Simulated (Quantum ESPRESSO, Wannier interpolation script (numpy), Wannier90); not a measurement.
# 2H CrF2 monolayer: anomalous Hall and Nernst conductivities from Wannier functions, part 3 of 3

How large a transverse current does the Berry curvature of 2H CrF2 monolayer drive, and how does it follow the filling?

Quantum ESPRESSO and Wannier90; PBE, plane waves, spinors with spin–orbit coupling; Wannier interpolation.

So far. Step 3 (Relaxation): Over 9 geometries the lattice constant goes from 2.739 to 3.022 Å and the thickness between the outer atoms from 2.61 to 2.42 Å; the total force ends at 0.004 eV/Å. Step 4 (Self-consistent run): The run ends ferromagnetic, in the typed pattern.

### Step 11. Berry-phase sums

Level of this step: Wannier interpolation of PBE plane-wave DFT on spinors with spin-orbit coupling, PseudoDojo norm-conserving fully relativistic potentials; rigid bands, intrinsic parts; majority spin along the axis (Wannier interpolation script (numpy)).

Now the model is summed over the zone. Several meshes show the convergence; the finer ones use the symmetry of the state to skip equivalent points.

A script takes Wannier90's subspace and gauge as they are, with no iterations of its own, and reads the exact spin matrices. Pairs of states closer than 0.02 eV are damped in the spin and orbital sums (the key broadening serves the optics alone). Meshes are rounded to multiples of the Wannier mesh, and the results are averaged over the point group, which imposes its zeros and equalities. The cell holds 15.5 Å along the normal, vacuum included. Logs give S/cm of that cell; tables and results give the sheet's conductance, and components with a current or field along the normal have no meaning. The axis is that of the majority spin, which the programs print as a positive magnetization.

berry.in

```
seed = w
model = wannier90
reduce_mesh = true
fermi_energy = -1.66856
temperature = 300
threads = 4
electrons = 20
moments = 0.000 0.000 3.209  -0.000 0.000 0.052  0.000 -0.000 0.052
meshes = 65 65 1  135 135 1  200 200 1
outer_window = -26.6 24.87
frozen_window = -26.6 1.33
broadening = 0.05
plane = -0.5 -0.5 -0.0  1 0 0  0 1 0
plane_points = 61
node_window = 0.2
node_mesh = 14
filled_bands = 20
```

Run with:

```sh
$ python berry.py berry.in
```

The log of the run:

```text
Wannier interpolation of Berry-phase quantities

 bands 94, functions 28, k-points 25 (5 5 1), neighbours 8
 states in the outer window: 76 to 92; frozen: 22 to 26
 subspace: Omega_I = 15.5371 A^2 [...]; least singular value of the projections 2.89e-01; [...]; share on the trial orbitals 0.9733
 total spread 19.7632 A^2
   n      centre (A)                     spread (A^2)
   1    0.0000    0.0000    7.7700     2.5042
   2   -0.0001    0.0000    7.7700     2.2316
   3    0.0000    0.0000    7.7700     0.6231
   4    0.0000    0.0000    7.7700     0.6572
   5    0.0000    0.0114    7.7700     0.5715
   6    0.0000    0.0123    7.7700     0.6814
[...]
sums are averaged over 12 operations of the point group (6 with time reversal)
 Fermi level of the model for 20 electrons at 300 K: -1.6884 eV (-20 meV from the typed one)
 model ready after 2 s

 anomalous Hall conductivity at the Fermi level (S/cm)
   mesh            T = 0: yz          zx          xy    |  T: yz          zx          xy       seconds   points summed
   65   65    1          0.0         0.0       -37.5  |         0.0         0.0       -39.9       1.5      4225
  135  135    1          0.0         0.0       -37.0  |         0.0         0.0       -39.9       1.2      3400
  200  200    1          0.0         0.0       -37.1  |         0.0         0.0       -39.9       2.4      7175
 mesh 65 65 1: spin Hall z:xy x:yz y:zx      18.5       0.2      -1.1; orbital     457.4     -94.7     242.4; Nernst   0.000   0.000  -0.238
 mesh 135 135 1: spin Hall z:xy x:yz y:zx      18.5       0.2      -1.1; orbital     457.3     -94.7     242.4; Nernst   0.000   0.000  -0.238
 mesh 200 200 1: spin Hall z:xy x:yz y:zx      18.5       0.2      -1.1; orbital     457.4     -94.7     242.4; Nernst   0.000   0.000  -0.237
 largest part removed by the averaging on the shifted mesh 65 65 1 (noise of model and mesh): ahc 0, shc 0, ohc 0

 at the Fermi level, T = 300 K: states below 20.000, density of states 2.383 /eV a cell
 anomalous Nernst conductivity yz zx xy (A/(m K)):     0.000     0.000    -0.237
 plasma energies xx yy zz (eV):    0.729    0.729    0.000
 spin moment of the model (muB):    0.000    0.000    3.999
 orbital moment about the atoms (muB):   0.0000   0.0000  -0.0934
 spin Hall conductivity ((hbar/e) S/cm); rows current, columns field
   x         0.0        0.0        0.0
             0.0        0.0        0.2
             0.0        1.1        0.0
   y         0.0        0.0       -0.2
             0.0        0.0        0.0
            -1.1        0.0        0.0
   z         0.0       18.5        0.0
           -18.5        0.0        0.0
             0.0        0.0        0.0
 orbital (atom-centred) Hall conductivity ((hbar/e) S/cm); rows current, columns field
   x         0.0        0.0        0.0
             0.0        0.0      -94.7
             0.0     -242.4        0.0
   y         0.0        0.0       94.7
             0.0        0.0        0.0
           242.4        0.0        0.0
   z         0.0      457.4        0.0
          -457.4        0.0        0.0
             0.0        0.0        0.0
[...]
curvature map on 61 x 61 points: largest |Omega| x y z (A^2)        0.0        0.0        4.2

 touching points of neighbouring bands within 0.2 eV: 13 found (0 s; the search isn't exhaustive)
    k (fractional)              lower band  E-EF (eV)  Chern number
  -0.1334  -0.3978   0.0000       19      -0.092 line or unresolved
  -0.3978  -0.1334   0.0000       19      -0.092 line or unresolved
  -0.2714   0.4326   0.0000       19      -0.177 line or unresolved
   0.4326  -0.2714   0.0000       19      -0.177 line or unresolved
   0.3157   0.2210   0.0000       19      -0.071 line or unresolved
   0.2210   0.3157   0.0000       19      -0.071 line or unresolved
   0.3956   0.4025   0.0000       19      -0.053 line or unresolved
   0.4025   0.3956   0.0000       19      -0.053 line or unresolved
   0.2215   0.4637   0.0000       19      -0.072 line or unresolved
   0.4637   0.2215   0.0000       19      -0.072 line or unresolved
  -0.3215   0.4658   0.0000       19      -0.138 line or unresolved
   0.4658  -0.3215   0.0000       19      -0.138 line or unresolved
  -0.3817  -0.4837   0.0000       19      -0.099 line or unresolved

 hybrid Wannier centres of the lowest 20 bands of the model
   normal  place   least direct gap (eV)   Chern number
   b3      0.0          0.041                 -1

 done after 9 s
```

Run time: 9.3 s. Hardware: 4 threads of Intel Xeon Platinum 8488C (Sapphire Rapids), shared host; peak memory 0.19 GiB; 26 s of CPU time.

The model follows the run's bands within 1.5 eV of the Fermi energy to 13 meV r.m.s. and 166 meV at worst, inside the 50 and 400 meV that were set as limits.

On the meshes from coarse to fine the Hall conductance at 300 K reads -0.160, -0.160 and -0.160 e²/h. The last step changes it by under 1 %, so at the Fermi energy the sum has settled for this model.

On the meshes from coarse to fine the spin Hall component z:xy at 300 K reads 0.074, 0.074 and 0.074 (hbar/e) e²/h. The value is small.

Table of hybrid Wannier centre by k along the second vector; 7 of 20 lines; values in fraction of the first vector:

```tsv
k along the second vector	1	2	3	4	5	6	7
0.00	0.011	0.288	0.311	0.311	0.325	0.328	0.33
0.05	0.011	0.279	0.311	0.312	0.318	0.325	0.328
0.10	0.011	0.247	0.311	0.311	0.313	0.325	0.327
0.15	0.011	0.216	0.31	0.31	0.315	0.327	0.327
0.20	0	0.011	0.193	0.309	0.31	0.318	0.326
0.25	0	0.011	0.177	0.308	0.309	0.32	0.324
0.30	0	0.0110	0.167	0.307	0.309	0.322	0.323
0.35	0	0.01	0.161	0.306	0.309	0.322	0.324
0.40	0	0.01	0.158	0.304	0.308	0.321	0.326
0.45	0	0.009	0.156	0.303	0.308	0.321	0.327
0.50	0	0.009	0.156	0.303	0.308	0.321	0.328
0.55	0	0.009	0.155	0.303	0.308	0.321	0.327
0.60	0	0.01	0.155	0.304	0.308	0.321	0.326
0.65	0	0.01	0.156	0.306	0.308	0.322	0.324
0.70	0	0.011	0.159	0.307	0.308	0.322	0.323
0.75	0	0.011	0.164	0.308	0.308	0.32	0.324
0.80	0	0.011	0.173	0.307	0.309	0.317	0.326
0.85	0.012	0.182	0.306	0.31	0.315	0.327	0.327
0.90	0.012	0.184	0.302	0.311	0.313	0.326	0.327
0.95	0.011	0.128	0.294	0.311	0.312	0.325	0.328
1.00	0.011	0.288	0.311	0.311	0.325	0.328	0.33
```

The flow of the hybrid Wannier centres of the lowest 20 bands gives Chern number -1; the Fermi energy cuts bands, so no quantised response follows.

T = 300 K, mesh [200, 200, 1]. Anomalous Hall conductivity, xy against shift of the Fermi energy, zero at the neutral filling:

```tsv
shift of the Fermi energy (eV)	anomalous Hall conductivity, xy (e²/h)
-1.50	0.008
-1.40	0.004
-1.35	0.001
-1.25	0
-1.20	0
-1.10	0.001
-1.00	0.006
-0.95	0.007
-0.85	0.007
-0.75	0.006
-0.70	0.009
-0.60	0.149
-0.55	0.28
-0.45	0.215
-0.35	0.097
-0.30	0.002
-0.20	-0.496
-0.10	-0.431
-0.05	-0.243
0.00	-0.16
0.05	-0.112
0.10	-0.078
0.20	-0.045
0.30	-0.027
0.35	-0.02
0.45	-0.006
0.55	0.002
0.60	0.001
0.70	0
0.75	0
0.85	0
0.95	0
1.00	0
1.10	0
1.20	0
1.25	0
1.35	0
1.40	0
1.50	-0.009
```

T = 300 K, mesh [200, 200, 1]. Spin Hall conductivity, z:xy against shift of the Fermi energy, zero at the neutral filling:

```tsv
shift of the Fermi energy (eV)	spin Hall conductivity, z:xy ((hbar/e) e²/h)
-1.50	-0.003
-1.40	-0.001
-1.35	0
-1.25	0.001
-1.20	0.001
-1.10	0
-1.00	-0.002
-0.95	-0.003
-0.85	-0.003
-0.75	-0.003
-0.70	-0.004
-0.60	-0.069
-0.55	-0.131
-0.45	-0.091
-0.35	-0.048
-0.30	-0.004
-0.20	0.229
-0.10	0.202
-0.05	0.114
0.00	0.074
0.05	0.052
0.10	0.037
0.20	0.022
0.30	0.013
0.35	0.01
0.45	0.002
0.55	-0.002
0.60	-0.001
0.70	0
0.75	0
0.85	0
0.95	0
1.00	0
1.10	0
1.20	0
1.25	0
1.35	0
1.40	0
1.50	-0.004
```

Sign(Ω) log10(1 + |Ω|/Å²), Ω along z of the filled states over k along [1.0, 0.0, 0.0] and k along [0.0, 1.0, 0.0].

Values, 12 rows by 16 columns, each cell a mean:
```
 0.029 -0.072 -0.170 -0.234 -0.250 -0.220 -0.145 -0.042  0.058  0.135  0.199  0.243  0.250  0.217  0.158  0.089
 0.162  0.090 -0.070 -0.225 -0.301 -0.302 -0.233 -0.083  0.091  0.166  0.197  0.223  0.026  0.068  0.201  0.186
 0.261  0.268  0.209 -0.006 -0.264 -0.365 -0.327 -0.126  0.165  0.270  0.270  0.254  0.137 -0.025  0.146  0.248
 0.278  0.336  0.388  0.386  0.194 -0.197 -0.339 -0.100  0.319  0.415  0.380  0.321  0.264  0.226  0.217  0.242
 0.209  0.286  0.381  0.492  0.604  0.071  0.019  0.024  0.165  0.492  0.503  0.384  0.288  0.210  0.165  0.171
 0.082  0.122  0.183  0.274  0.429  0.076 -0.013  0.001 -0.010  0.010  0.413  0.312  0.201  0.131  0.085  0.071
-0.046 -0.059 -0.095 -0.136 -0.164 -0.155 -0.023  0.009 -0.002  0.012 -0.002 -0.181 -0.174 -0.133 -0.090 -0.055
-0.145 -0.140 -0.177 -0.242 -0.311 -0.371 -0.345 -0.044 -0.012 -0.018 -0.029 -0.359 -0.367 -0.309 -0.240 -0.176
-0.165  0.029 -0.020 -0.191 -0.273 -0.314 -0.317 -0.113  0.372  0.456  0.498  0.034 -0.276 -0.317 -0.284 -0.239
-0.118  0.083  0.078  0.071 -0.135 -0.231 -0.221 -0.103  0.215  0.434  0.482  0.363  0.083 -0.156 -0.225 -0.223
-0.157  0.011  0.086  0.080  0.082 -0.171 -0.137 -0.060  0.120  0.285  0.363  0.361  0.275  0.107 -0.060 -0.132
-0.064 -0.132 -0.108 -0.062 -0.095 -0.172 -0.110 -0.034  0.068  0.176  0.257  0.292  0.272  0.203  0.098 -0.003
```
Columns: k along [1.0, 0.0, 0.0] from -0.5 to 0.5; rows upwards: k along [0.0, 1.0, 0.0] from -0.5 to 0.5.

### Step 12. Spin Hall conductivity by postw90

postw90 gives one component by its own formula, as a check of size and sign.

w.win

```
(the same file with)
berry = true
berry_task = shc
shc_method = qiao
berry_kmesh = 60 60 1
shc_alpha = 1
shc_beta = 2
shc_gamma = 3
kubo_adpt_smr = false
kubo_smr_fixed_en_width = 0.05
fermi_energy_min = -2.6686
fermi_energy_max = -0.6686
fermi_energy_step = 0.1
```

Run with:

```sh
$ OMP_NUM_THREADS=1 mpirun -n 4 postw90.x w > shc.out
```

The log of the run:

```text
[excerpt: banners, tables of k-points and intermediate centres left out]
                                    SYSTEM
                                    ------
                              Lattice Vectors (Ang)
                    a_1     3.021696   0.000000   0.000000
                    a_2    -1.510848   2.616865   0.000000
                    a_3     0.000000   0.000000  15.540000
                   Unit Cell Volume:     122.88055  (Ang^3)
                        Reciprocal-Space Vectors (Ang^-1)
                    b_1     2.079357   1.200518  -0.000000
                    b_2     0.000000   2.401035   0.000000
                    b_3     0.000000  -0.000000   0.404323
 *----------------------------------------------------------------------------*
 |   Site       Fractional Coordinate          Cartesian Coordinate (Ang)     |
 +----------------------------------------------------------------------------+
 | cr   1   0.00000   0.00000   0.50000   |    0.00000   0.00000   7.77000    |
 | f    1   0.33333   0.66667   0.57794   |   -0.00000   1.74458   8.98113    |
 | f    2   0.33333   0.66667   0.42206   |   -0.00000   1.74458   6.55887    |
 *----------------------------------------------------------------------------*
 *-------------------------------- POSTW90 -----------------------------------*
 |  Number of Wannier Functions               :                28             |
 |  Number of electrons per state             :                 1             |
 |  Scissor shift applied to conduction bands :             0.000             |
 |  Number of valence bands                   :       not defined             |
 |  Fermi energy     :      21 steps from   -2.669 to   -0.669 eV             |
 |  Output verbosity (1=low, 5=high)          :                 1             |
[... cut ...]
 | Completeness relation is fully satisfied [Eq. (B1), PRB 56, 12847 (1997)]  |
 +----------------------------------------------------------------------------+
 |                  b_k Vectors (Ang^-1) and Weights (Ang^2)                  |
 |                  ----------------------------------------                  |
 |            No.         b_k(x)      b_k(y)      b_k(z)        w_b           |
 |            ---        --------------------------------     --------        |
 +----------------------------------------------------------------------------+
 |                           b_k Directions (Ang^-1)                          |
 |                           -----------------------                          |
 |            No.           x           y           z                         |
 |            ---        --------------------------------                     |
 +----------------------------------------------------------------------------+
 Reading restart information from file w.chk :
 written on   at 01:38:27 ... done
 Reading overlaps from w.mmn in get_AA_R
 Computed and read Wannier centres different. This can happen for guiding_centres=T
 Reading spin matrices from w.spn in get_SS_R : Created
 Reading spin matrices from w.spn in get_SHC_R : Created
 Reading overlaps from w.mmn in get_SHC_R
 Properties calculated in module  b e r r y
   * Spin Hall Conductivity
     Qiao's SHC (Phys.Rev.B 98.214402)
     Fermi energy scan
 Calculation started
 Interpolation grid: 60 60 1
 Using fixed smearing
       fixed smearing width    0.050 eV
 Output data files related to Spin Hall conductivity:
   * w-shc-fermiscan.dat
 All done: postw90 exiting
```

T = 0 K, mesh [60, 60, 1]. Table of spin Hall conductivity, z:xy by shift of the Fermi energy, zero at the Fermi energy typed for the model:

```tsv
shift of the Fermi energy (eV)	spin Hall conductivity, z:xy ((hbar/e) e²/h)
-1.000	-0.006
-0.900	-0.002
-0.800	-0.001
-0.700	0
-0.600	-0.093
-0.500	-0.024
-0.400	-0.063
-0.300	-0.022
-0.200	0.337
-0.100	0.12
0.000	0.061
0.100	0.031
0.200	0.022
0.300	0.012
0.400	0.006
0.500	-0.001
0.600	0.001
0.700	0.001
0.800	0.001
0.900	0.001
1.000	0.001
```

The scan is centred on the Fermi energy typed for the model. At zero temperature and on this coarse mesh it is a rough check: at zero shift it gives 0.061 against 0.074 from the script's dense sum, whose Fermi energy is moved by -20 meV.

### Step 13. By hand

The log gives -39.9 S/cm for a cell 15.54 Å high. A sheet's conductance is that value times the height: -39.9 S/cm × 15.54×10⁻⁸ cm = -0.620×10⁻⁵ S. One quantum is e²/h = 3.874×10⁻⁵ S, so the sheet carries -0.160 e²/h, whatever the vacuum.

### Step 14. Outcome

```yaml
state: ferromagnetic
anomalous_hall_conductivity_at_300_k_sigma_xy: -0.16 e²/h
anomalous_nernst_conductivity_at_300_k: -0.37 nA/K, in doubt
spin_hall_conductivity_z_xy_spin_current_field_at_300_k: 0.074 (hbar/e) e²/h
wannier_functions: 28, miss along the path 13 meV r.m.s. near the Fermi energy
index_from_the_hybrid_centres: Chern number -1
```

In words: At 300 K the intrinsic Hall conductivity of the sheet is -0.16 e²/h. The spin Hall conductivity z:xy is 0.074 (hbar/e) e²/h. The flow of the hybrid Wannier centres of the lowest 20 bands gives Chern number -1; the Fermi energy cuts bands, so no quantised response follows. Semilocal functionals can invert narrow gaps falsely. In doubt: the Nernst value (not checked against a second model). A shift of the Fermi energy by ±0.1 eV moves the largest component between -0.431 and -0.078 e²/h, so doping, disorder or another functional can change it much. The curvature on the map reaches about 4.2 Å². In the results only the spin Hall component with the spin along the moments is given; where spin–orbit splittings are small, it also hangs on the damping of close pairs (0.02 eV here). Only the intrinsic part is computed; wherever there are carriers, scattering adds side-jump and skew parts of either sign. The typed magnetic state was kept; it was not shown to be the lowest, and a real sample may order otherwise. Without a Hubbard U, semilocal functionals describe the d shells of such compounds poorly.

[Logs and program files are shortened in this print: banners, set-up blocks, solver, clock and traceback lines can be left out without a mark of their own.]

[Logs are printed without paths, hosts, clocks, repeated set-up lines and the standing remarks that a program may print on its own settings, such as how far it seeks lower states.]

[Hosts, paths, dates, database ids (printed as entryN), source tags and the programs' standing remarks are cut or masked in the printed files.]

[Where a cell is said to come from a database of computed structures, the database is the Materials Project.]

[Lattice constants of own cells that a recipe calls measured were typed without a cited source.]

[This study's Quantum ESPRESSO runs used version 7.5.]
